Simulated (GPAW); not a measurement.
# N/Co(0001): work function by functional and basis, part 2 of 2

Wanted: work functions and dipole of N/Co(0001), with the cost of each level.

GPAW 26.7.0; GPAW, PAW setups; slab in vacuum, relaxation (the session's first sound run).

So far, upper work function (eV): step 2 (relaxation, PBE, GPAW) 6.94; step 4 (self-consistent run: xc = "LDA") 7.27; step 5 (self-consistent run: xc = "revPBE") 6.81; step 6 (OptPBE vdW: xc = "optPBE-vdW", GPAW, PAW setups, GPAW) 7.23; step 7 (self-consistent run: xc = "vdW-DF2", GPAW, PAW setups, GPAW) 7.47.

**8. Self-consistent run: xc = "RPBE"**

The same geometry under RPBE, to see how far the functional moves the levels against the vacuum.

run.py reads:

```python
import json
import numpy as np
from ase import Atoms
from gpaw import GPAW, PW

slab = Atoms(
    ['Co', 'Co', 'Co', 'Co', 'N'],
    positions=[
        [2.51000, 1.44915, 9.00000],
        [0.00000, 0.00000, 11.03561],
        [2.51000, 1.44915, 13.02508],
        [-0.00000, 0.00000, 15.19450],
        [1.25500, 0.72457, 16.24234]],
    cell=[[2.51, 0.0, 0.0], [1.255, 2.17372, 0.0], [0.0, 0.0, 25.44132]],
    pbc=[True, True, False],
    magmoms=[1.7, 1.7, 1.7, 1.7, 0.0])

slab.calc = GPAW(mode=PW(500), xc='RPBE', kpts={'size': (14, 14, 1), 'gamma': True},
                 occupations={'name': 'fermi-dirac', 'width': 0.1}, nbands='160%',
                 convergence={'density': 1e-05}, maxiter=200,
                 poissonsolver={'dipolelayer': 'xy'},
                 symmetry={'tolerance': 1e-3}, txt='slab.txt')
result = {}
energy = slab.get_potential_energy()
fermi = slab.calc.get_fermi_level()
v = slab.calc.get_electrostatic_potential().mean((0, 1)) - fermi
n = slab.calc.get_pseudo_density().mean((0, 1))
L = slab.cell[2, 2]
z = np.arange(len(v)) * L / len(v)
low, high = slab.positions[:, 2].min(), slab.positions[:, 2].max()
below, above = np.interp([low - 6.8, high + 6.8], z, v)
slopes = [np.interp(x, z, np.gradient(v, z)) for x in (low - 6.8, high + 6.8)]
eps = np.array([[slab.calc.get_eigenvalues(k, s) for k in range(len(slab.calc.get_ibz_k_points()))]
                for s in range(slab.calc.get_number_of_spins())]) - fermi
top, bottom = eps[eps < 0].max(), eps[eps > 0].min()
dipole = slab.get_dipole_moment()[2]
print(f'energy {energy:.4f} eV, Fermi level {fermi:.4f} eV, dipole {dipole:.5f} e A')
print(f'potential 6.8 A off the faces, from the Fermi level: lower {below:.4f} eV, upper {above:.4f} eV')
print(f'slope of the potential there: lower {slopes[0]:.5f}, upper {slopes[1]:.5f} eV/A')
print(f'nearest levels on the mesh: {top:.4f} and {bottom:.4f} eV')
print('magnetic moment', round(slab.get_magnetic_moment(), 3))
result.update(energy=energy, fermi=fermi, dipole=dipole, below=below, above=above, slopes=slopes, edges=[top, bottom],
              z=z.tolist(), v=v.tolist(), n=n.tolist(), positions=slab.positions.tolist(),
              forces=slab.get_forces(apply_constraint=False).tolist(), moments=slab.get_magnetic_moments().tolist())
json.dump(result, open('result.json', 'w'))
```

On the command line:

```sh
$ OMP_NUM_THREADS=1 OPENBLAS_NUM_THREADS=1 python run.py
```

Log:

```text
energy -35.8497 eV, Fermi level 0.1077 eV, dipole -0.06053 e A
potential 6.8 A off the faces, from the Fermi level: lower 4.8001 eV, upper 6.8088 eV
slope of the potential there: lower -0.00015, upper 0.00079 eV/A
nearest levels on the mesh: -0.0013 and 0.0181 eV
magnetic moment 5.472
```

Run time: 12 min. Hardware: 1 thread of Arm Neoverse N1, shared host; peak memory 0.32 GiB.

Numbers from this step:

```yaml
dipole_along_the_normal: -0.06053 e·Å
levels_nearest_the_fermi_level_on_the_mesh: -0.001298, 0.01806 eV from the Fermi level
upper_work_function: 6.809 eV
lower_work_function: 4.800 eV
site_moments: 1.804, 1.749, 1.720, 0.4134, 0.005192 μB
sum_of_the_site_moments: 5.692 μB
```

The upper face's work function is 6.809 eV, against 6.943 eV in the first plane-wave PBE run at this geometry.

**9. Real-space grid: mode = "fd"**

A real-space grid is a second complete basis, so it checks the plane-wave result.

run.py: that of step 8 with these lines changed.

```diff
@@ -3,3 +3,3 @@
 from ase import Atoms
-from gpaw import GPAW, PW
+from gpaw import GPAW
 
@@ -17,3 +17,3 @@
 
-slab.calc = GPAW(mode=PW(500), xc='RPBE', kpts={'size': (14, 14, 1), 'gamma': True},
+slab.calc = GPAW(mode='fd', h=0.18, xc='PBE', kpts={'size': (14, 14, 1), 'gamma': True},
                  occupations={'name': 'fermi-dirac', 'width': 0.1}, nbands='160%',
```

Log:

```text
energy -39.6128 eV, Fermi level -5.9823 eV, dipole -0.06112 e A
potential 6.8 A off the faces, from the Fermi level: lower 4.9660 eV, upper 6.9987 eV
slope of the potential there: lower -0.00000, upper 0.00000 eV/A
nearest levels on the mesh: -0.0111 and 0.0168 eV
magnetic moment 5.43
```

Wall time 27 min (1 thread); peak memory 0.88 GiB.

This step gave:

| Property | Result |
| --- | --- |
| dipole along the normal | -0.06112 e·Å |
| levels nearest the Fermi level on the mesh | -0.01110, 0.01679 eV from the Fermi level |
| upper work function | 6.999 eV |
| lower work function | 4.966 eV |
| site moments | 1.786, 1.732, 1.697, 0.4006, 0.007205 μB |
| sum of the site moments | 5.622 μB |

The upper face's work function is 6.999 eV, against 6.943 eV in the first plane-wave PBE run at this geometry.

**10. Atomic orbitals: mode = "lcao"**

Atom-centred orbitals end a few angstrom from the surface, which tests how much the density's tail matters.

run.py: that of step 9 with these lines changed.

```diff
@@ -17,4 +17,4 @@
 
-slab.calc = GPAW(mode='fd', h=0.18, xc='PBE', kpts={'size': (14, 14, 1), 'gamma': True},
-                 occupations={'name': 'fermi-dirac', 'width': 0.1}, nbands='160%',
+slab.calc = GPAW(mode='lcao', basis='dzp', h=0.18, xc='PBE', kpts={'size': (14, 14, 1), 'gamma': True},
+                 occupations={'name': 'fermi-dirac', 'width': 0.1}, nbands='120%',
                  convergence={'density': 1e-05}, maxiter=200,
```

Log:

```text
energy -36.1139 eV, Fermi level -5.2307 eV, dipole -0.09173 e A
potential 6.8 A off the faces, from the Fermi level: lower 3.7067 eV, upper 6.7547 eV
slope of the potential there: lower 0.00000, upper 0.00000 eV/A
nearest levels on the mesh: -0.0030 and 0.0053 eV
magnetic moment 5.274
```

The job ended after 13 min (1 thread; peak memory 0.24 GiB).

This step gave:

```
dipole along the normal                    : -0.09173 e·Å
levels nearest the Fermi level on the mesh : -0.003030, 0.005348 eV from the Fermi level
upper work function                        : 6.755 eV
lower work function                        : 3.707 eV
site moments                               : 1.706, 1.681, 1.610, 0.3554, 0.002850 μB
sum of the site moments                    : 5.356 μB
```

The upper face's work function is 6.755 eV, against 6.943 eV in the first plane-wave PBE run at this geometry.

**11. Cost and result by level**

Times are for 1 thread of Arm Neoverse N1, shared host. Results by setting:

| no. | run | upper work function (eV) | lower work function (eV) | time | memory (GiB) |
| --- | --- | --- | --- | --- | --- |
| 1 | pw | 6.943 | 4.969 | 11 min | 0.32 |
| 2 | LDA | 7.270 | 5.334 | 10 min | 0.31 |
| 3 | revPBE | 6.813 | 4.824 | 9.9 min | 0.32 |
| 4 | optPBE vdW | 7.228 | 5.149 | 11 min | 0.46 |
| 5 | vdW DF2 | 7.471 | 5.322 | 19 min | 0.47 |
| 6 | RPBE | 6.809 | 4.800 | 12 min | 0.32 |
| 7 | fd | 6.999 | 4.966 | 27 min | 0.88 |
| 8 | lcao | 6.755 | 3.707 | 13 min | 0.24 |

**12. Side by side**

Results and costs are gathered.

This step: comparison of work functions, dipole and cost (GPAW 26.7.0).

Ladder, by row:

| step | code | work function, upper (eV) | work function, lower (eV) | dipole (e Å) | wall time (s) | peak memory (GiB) | threads |
| --- | --- | --- | --- | --- | --- | --- | --- |
| pw | GPAW | 6.943 | 4.969 | -0.05949 | 645.4 | 0.32 | 1 |
| LDA | GPAW | 7.27 | 5.334 | -0.05831 | 627.5 | 0.31 | 1 |
| revPBE | GPAW | 6.813 | 4.824 | -0.05994 | 596.5 | 0.32 | 1 |
| optPBE-vdW | GPAW | 7.228 | 5.149 | -0.06266 | 665.6 | 0.46 | 1 |
| vdW-DF2 | GPAW | 7.471 | 5.322 | -0.06477 | 1162 | 0.47 | 1 |
| RPBE | GPAW | 6.809 | 4.8 | -0.06053 | 712.3 | 0.32 | 1 |
| fd | GPAW | 6.999 | 4.966 | -0.06112 | 1614 | 0.88 | 1 |
| lcao | GPAW | 6.755 | 3.707 | -0.09173 | 799.6 | 0.24 | 1 |

**13. A changed run**

One more run, with changed settings.

This step: GPAW, PAW setups; slab in vacuum (GPAW 26.7.0).

run.py: that of step 10 with these lines changed.

```diff
@@ -3,3 +3,3 @@
 from ase import Atoms
-from gpaw import GPAW
+from gpaw import GPAW, PW
 
@@ -17,5 +17,5 @@
 
-slab.calc = GPAW(mode='lcao', basis='dzp', h=0.18, xc='PBE', kpts={'size': (14, 14, 1), 'gamma': True},
-                 occupations={'name': 'fermi-dirac', 'width': 0.1}, nbands='120%',
-                 convergence={'density': 1e-05}, maxiter=200,
+slab.calc = GPAW(mode=PW(500), xc='PBE', kpts={'size': (14, 14, 1), 'gamma': True},
+                 occupations={'name': 'fermi-dirac', 'width': 1.0}, nbands='160%',
+                 convergence={'density': 1e-05}, maxiter=50,
                  poissonsolver={'dipolelayer': 'xy'},
```

Log:

```text
energy -39.3343 eV, Fermi level 0.0033 eV, dipole -0.04387 e A
potential 6.8 A off the faces, from the Fermi level: lower 5.4362 eV, upper 6.9006 eV
slope of the potential there: lower -0.01924, upper 0.00803 eV/A
nearest levels on the mesh: -0.0145 and 0.0541 eV
magnetic moment -0.0
```

Wall time 11 min (1 thread); peak memory 0.32 GiB.

The run finished. A setting was moved off its sound value on purpose, so it serves as a test and not as the result.

The fault put into the input: a smearing of electronvolts (width = 1.0).

The two runs compared:

| quantity | this run | sound run | difference |
| --- | --- | --- | --- |
| dipole along the normal (e·Å) | -0.043873 | -0.059485 | 0.0156 |
| upper work function (eV) | 6.9006 | 6.9434 | -0.0427 |
| lower work function (eV) | 5.4362 | 4.9693 | 0.467 |
| sum of the site moments (μB) | -1.374e-4 | 5.6119 | -5.61 |

The two runs differ clearly in the sum of the site moments: -1.4e-4 μB against 5.61 μB.

**14. Outcome**

| Item | Value |
| --- | --- |
| work function, upper and lower face | 6.943 and 4.969 eV |
| dipole along the normal | -0.0595 e Å |

In words: With plane waves and PBE the work function is 6.94 eV on the upper face and 4.97 eV on the lower. The two faces differ by 2.0 eV, the step that the slab's dipole makes (e p/(ε0 A) gives 2.0 eV), so the dipole layer is needed. Over the sound runs of the table the upper face's work function spans 6.755 (lcao) to 7.471 eV (vdW-DF2). Atomic orbitals miss the plane-wave value by -0.19 eV, since they describe the tail of the density in the vacuum poorly. The cell of 5.46 Å² holds one N, started on one chosen site; other sites and coverages weren't tried. One magnetic start was tried; another order may lie lower. The in-plane lattice was kept as typed, which isn't the functional's own and leaves some strain; spin-orbit coupling and temperature are left out.

[Logs are printed without paths, hosts, clocks, repeated set-up lines and the standing remarks that a program may print on its own settings, such as how far it seeks lower states.]

[Hosts, paths, dates, database ids (printed as entryN), source tags and the programs' standing remarks are cut or masked in the printed files.]
